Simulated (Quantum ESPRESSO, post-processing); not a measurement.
# 2H-MoSe2, 1 layer, rectangular cell: a series in strain along the first axis, part 2 of 2

Wanted: a table for 2H-MoSe2, 1 layer, rectangular cell against strain along the first axis, and what can be fitted to it.

Quantum ESPRESSO 7.5; plane-wave DFT, PBE, GBRV ultrasoft pseudopotentials.

So far. Step 7 (Relaxation with pw.x, -3 %): The relaxation lowers the energy by 2 meV an atom. Step 9 (Relaxing the ions, 3 %): The relaxation lowers the energy by 2 meV an atom.

## 10. SCF with pw.x, 3 %

File m7.scf.in:

```
&control
  prefix = 'm7.scf'
  outdir = './out'
  pseudo_dir = './pseudo'
  calculation = 'scf'
  tprnfor = .true.
/
&system
  ibrav = 0
  nat = 6
  ntyp = 2
  ecutwfc = 40
  ecutrho = 200
  occupations = 'smearing'
  smearing = 'fd'
  degauss = 0.002
  nbnd = 30
/
&electrons
  conv_thr = 1e-09
  mixing_beta = 0.4
  electron_maxstep = 120
  mixing_mode = 'plain'
/
ATOMIC_SPECIES
  Se  78.9710  se_pbe_v1.uspp.F.UPF
  Mo  95.9500  mo_pbe_v1.uspp.F.UPF
CELL_PARAMETERS angstrom
  3.41786982351000 0.00000000000000 0.00000000000000
  0.00000000000000 5.74748835500000 0.00000000000000
  0.00000000000000 0.00000000000000 18.53106367400000
ATOMIC_POSITIONS crystal
  Se  0.999999999900 0.333979138600 0.410858109900
  Se  0.500000000000 0.833979107600 0.410858102400
  Mo  0.000000000000 -0.001291580800 0.500000000000
  Mo  0.500000000000 0.498708421900 0.500000000000
  Se  0.999999999900 0.333979138600 0.589141890100
  Se  0.500000000000 0.833979107600 0.589141897600
K_POINTS automatic
  10 6 1 0 0 0
```

The run is started by

```console
> OMP_NUM_THREADS=1 mpirun -n 4 pw.x -nk 4 -in m7.scf.in > m7.scf.out
```

Elapsed: 82 s, on 4 MPI ranks of Arm Neoverse V1, shared host; peak memory 0.91 GiB.

Read from the output:

```
free energy                          : -6168.6160 eV
Fermi energy                         : 0.3663 eV
valence top, on the run's zero       : -0.2314 eV
conduction bottom, on the run's zero : 1.153 eV
gap by band count                    : 1.384 eV
```

## 11. Relaxing the ions, 4 %

File m8.relax.in:

```
&control
  prefix = 'm8.relax'
  outdir = './out'
  pseudo_dir = './pseudo'
  nstep = 40
  forc_conv_thr = 0.0003
  calculation = 'relax'
  tstress = .true.
/
&system
  ibrav = 0
  nat = 6
  ntyp = 2
  ecutwfc = 50
  ecutrho = 250
  occupations = 'smearing'
  smearing = 'fd'
  degauss = 0.002
/
&electrons
  conv_thr = 1e-09
  mixing_beta = 0.4
  electron_maxstep = 120
  mixing_mode = 'plain'
/
&ions
/
ATOMIC_SPECIES
  Se  78.9710  se_pbe_v1.uspp.F.UPF
  Mo  95.9500  mo_pbe_v1.uspp.F.UPF
CELL_PARAMETERS angstrom
  3.45105302568000 0.00000000000000 0.00000000000000
  0.00000000000000 5.74748835500000 0.00000000000000
  0.00000000000000 0.00000000000000 18.53106367400000
ATOMIC_POSITIONS crystal
  Se  0.999999999900 0.333334077800 0.409929228600
  Se  0.500000000000 0.833334166800 0.409929240600
  Mo  0.000000000000 -0.000001680600 0.500000000000
  Mo  0.500000000000 0.499998525100 0.500000000000
  Se  0.999999999900 0.333334077800 0.590070771400
  Se  0.500000000000 0.833334166800 0.590070759400
K_POINTS automatic
  10 6 1 0 0 0
```

The run is started by

```console
> OMP_NUM_THREADS=1 mpirun -n 4 pw.x -nk 4 -in m8.relax.in > m8.relax.out
```

It took 7.7 min on 4 MPI ranks; peak memory 1.3 GiB; 31 min of CPU time.

Step by step:

| step | energy less that of the first step (eV) | largest force (eV/Å) |
| --- | --- | --- |
| 1 | 0.0000 | 0.3595 |
| 2 | -0.0105 | 0.2478 |
| 3 | -0.0171 | 0.1232 |
| 4 | -0.0190 | 0.0259 |
| 5 | -0.0191 | 0.0132 |
| 6 | -0.0191 | 0.0000 |

The atoms that moved most (Å):

| atom | dx | dy | dz | length |
| --- | --- | --- | --- | --- |
| Se1 | 0.000 | 0.005 | 0.023 | 0.023 |
| Se5 | 0.000 | 0.005 | -0.023 | 0.023 |
| Se2 | 0.000 | 0.005 | 0.023 | 0.023 |
| Se6 | 0.000 | 0.005 | -0.023 | 0.023 |
| Mo4 | 0.000 | -0.010 | 0.000 | 0.010 |
| Mo3 | 0.000 | -0.010 | 0.000 | 0.010 |

The relaxation lowers the energy by 3 meV an atom.

Numbers from this step:

```
free energy  : -6168.6053 eV
Fermi energy : 0.4444 eV
```

## 12. SCF with pw.x, 4 %

File m8.scf.in:

```
&control
  prefix = 'm8.scf'
  outdir = './out'
  pseudo_dir = './pseudo'
  calculation = 'scf'
  tprnfor = .true.
/
&system
  ibrav = 0
  nat = 6
  ntyp = 2
  ecutwfc = 40
  ecutrho = 200
  occupations = 'smearing'
  smearing = 'fd'
  degauss = 0.002
  nbnd = 30
/
&electrons
  conv_thr = 1e-09
  mixing_beta = 0.4
  electron_maxstep = 120
  mixing_mode = 'plain'
/
ATOMIC_SPECIES
  Se  78.9710  se_pbe_v1.uspp.F.UPF
  Mo  95.9500  mo_pbe_v1.uspp.F.UPF
CELL_PARAMETERS angstrom
  3.45105302568000 0.00000000000000 0.00000000000000
  0.00000000000000 5.74748835500000 0.00000000000000
  0.00000000000000 0.00000000000000 18.53106367400000
ATOMIC_POSITIONS crystal
  Se  0.999999999900 0.334194219300 0.411160373500
  Se  0.500000000000 0.834194222600 0.411160364700
  Mo  0.000000000000 -0.001721792300 0.500000000000
  Mo  0.500000000000 0.498278242300 0.500000000000
  Se  0.999999999900 0.334194219300 0.588839626500
  Se  0.500000000000 0.834194222600 0.588839635300
K_POINTS automatic
  10 6 1 0 0 0
```

The run is started by

```console
> OMP_NUM_THREADS=1 mpirun -n 4 pw.x -nk 4 -in m8.scf.in > m8.scf.out
```

Elapsed: 75 s, on 4 MPI ranks; peak memory 0.9 GiB; 5 min of CPU time.

This step gave:

| Item | Value |
| --- | --- |
| free energy | -6168.5767 eV |
| Fermi energy | 0.3084 eV |
| valence top, on the run's zero | -0.3016 eV |
| conduction bottom, on the run's zero | 1.046 eV |
| gap by band count | 1.348 eV |

## 13. The series side by side

The series in one table, energies over the lowest:

| strain along the first axis | energy (eV) | gap along the path (eV) | upper vacuum level over the valence top of the mesh (eV) | lower vacuum level over that top (eV) |
| --- | --- | --- | --- | --- |
| -4 % | 0.1174 | 1.487 | 5.232 | 5.232 |
| -3 % | 0.0641 | 1.524 | 5.262 | 5.262 |
| -2 % | 0.0277 | 1.553 | 5.29 | 5.29 |
| -1 % | 0.0068 | 1.502 | 5.318 | 5.318 |
| 0 % | 0.0000 | 1.453 | 5.345 | 5.345 |
| 1 % | 0.0061 | 1.405 | 5.372 | 5.372 |
| 2 % | 0.0242 | 1.357 | 5.398 | 5.398 |
| 3 % | 0.0534 | 1.311 | 5.425 | 5.425 |
| 4 % | 0.0927 | 1.266 | 5.451 | 5.451 |

## 14. The arithmetic

A parabola through the energies within ±2 % has E = 64.88 eV × ε² -0.077 eV × ε; for the curvature, over A = 19.072 Å² this is 64.88 × 2/19.072 × 16.02 = 109 N/m.

## 15. What came out

| Property | Result |
| --- | --- |
| in-plane stiffness along the strain | 109 N/m |
| gap along the path, at -4 % and at 4 % | 1.49, 1.27 eV |
| upper vacuum level over the valence top of the mesh, at -4 % and at 4 % | 5.23, 5.45 eV |
| lower vacuum level over that top, at -4 % and at 4 % | 5.23, 5.45 eV |

The series holds 9 members; in-plane stiffness along the strain: 109 N/m (PBE, GBRV ultrasoft). The energy is lowest near zero strain. From -4 % to 4 % the gap along the path goes from 1.49 to 1.27 eV by way of 1.55 at -2 %. From -4 % to 4 % the upper vacuum level over the valence top of the mesh rises from 5.23 to 5.45 eV. From -4 % to 4 % the lower vacuum level over that top rises from 5.23 to 5.45 eV. Semilocal gaps are too small; the 1×1 cell can't ripple over many cells under compression as a free sheet would. No spin-orbit coupling.

[Logs are printed without paths, hosts, clocks, repeated set-up lines and the standing remarks that a program may print on its own settings, such as how far it seeks lower states.]

[Hosts, paths, dates, database ids (printed as entryN), source tags and the programs' standing remarks are cut or masked in the printed files.]

[Maps of the electrostatic potential energy from the unnamed code leave out the sawtooth potential of an applied field or a dipole correction, so their vacuum need not be flat; planar profiles and work functions include it.]
